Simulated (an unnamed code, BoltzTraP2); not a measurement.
## Al2BiP (invented, CuAu-ordered zincblende type): gap and masses at several levels of theory: cost of one run

unnamed code; DFT PBE, spin-orbit coupling, plane waves, PAW. The cell holds 4 atoms.

The input, input.yaml:

```yaml
crystal:
  lattice:
    - [4.1930675053, 0.0, 0.0]
    - [0.0, 4.1930675053, 0.0]
    - [0.0, 0.0, 5.9904316919]
  atoms:
    - { symbol: P, position: [0.0, 0.0, 0.0] }
    - { symbol: Bi, position: [0.5, 0.5, 0.5] }
    - { symbol: Al, position: [0.0, 0.5, 0.2151478157] }
    - { symbol: Al, position: [0.5, 0.0, 0.7848521843] }
kpoints:
  mp_grid: { grid: [8, 8, 6] }
hamiltonian:
  xc: pbe
  pseudopotentials: { kind: paw_fr }
scf:
  occupations: { method: gaussian, width: 0.01 }
output:
  forces: true
  stress: true
  eigenvalues: true
  populations: true
  write_density: true
  write_potential: true
  elf: true
  volumetric_format: npy
magnetization:
  noncollinear: true
  spin_orbit: true
```

On the command line:

```console
$ dft run input.yaml --threads 2 --pin off --max-ram 5120MiB --backend cpu --events-out ev --progress --plain --runs-dir out
```

The cutoff in use is 420 eV. For reference, a run of the same kind (4 atoms, 60 k-points, 17 bands and 2,033 plane waves; 6 SCF cycles) took 6 s and 0.38 GiB on the same hardware.

**Question.** How long does this run take on 2 threads of Arm Neoverse V2, shared host, and how much memory does it need?

A cutoff of 420 eV is a sphere of radius 10.5 Å⁻¹, so a cell of 105 Å³ holds about V·G³/6π² = 2,058 plane waves. Symmetry cuts the 8×8×6 mesh from 384 to 60 points. The run has 60 k-points, 34 bands, 2,033 plane waves and two-component spinors. Taking the work of a cycle as k-points × spins × bands × plane waves, that is 4 times the reference, or 24 s at the reference's 6 cycles. The run needed 7 SCF cycles, which makes it about 28 s. One copy of the wavefunctions takes 0.12 GiB at 16 bytes a coefficient, against 0.031 GiB in the reference; grids, projectors and work arrays come on top. Measured: about 35 s, with a peak of 0.78 GiB. The estimate holds within 25 %.

[Launcher and loader lines and one remark on files are left out of these logs.]

[Logs are printed without paths, hosts, clocks, repeated set-up lines and the standing remarks that a program may print on its own settings, such as how far it seeks lower states.]

[Hosts, paths, dates, database ids (printed as entryN), source tags and the programs' standing remarks are cut or masked in the printed files.]
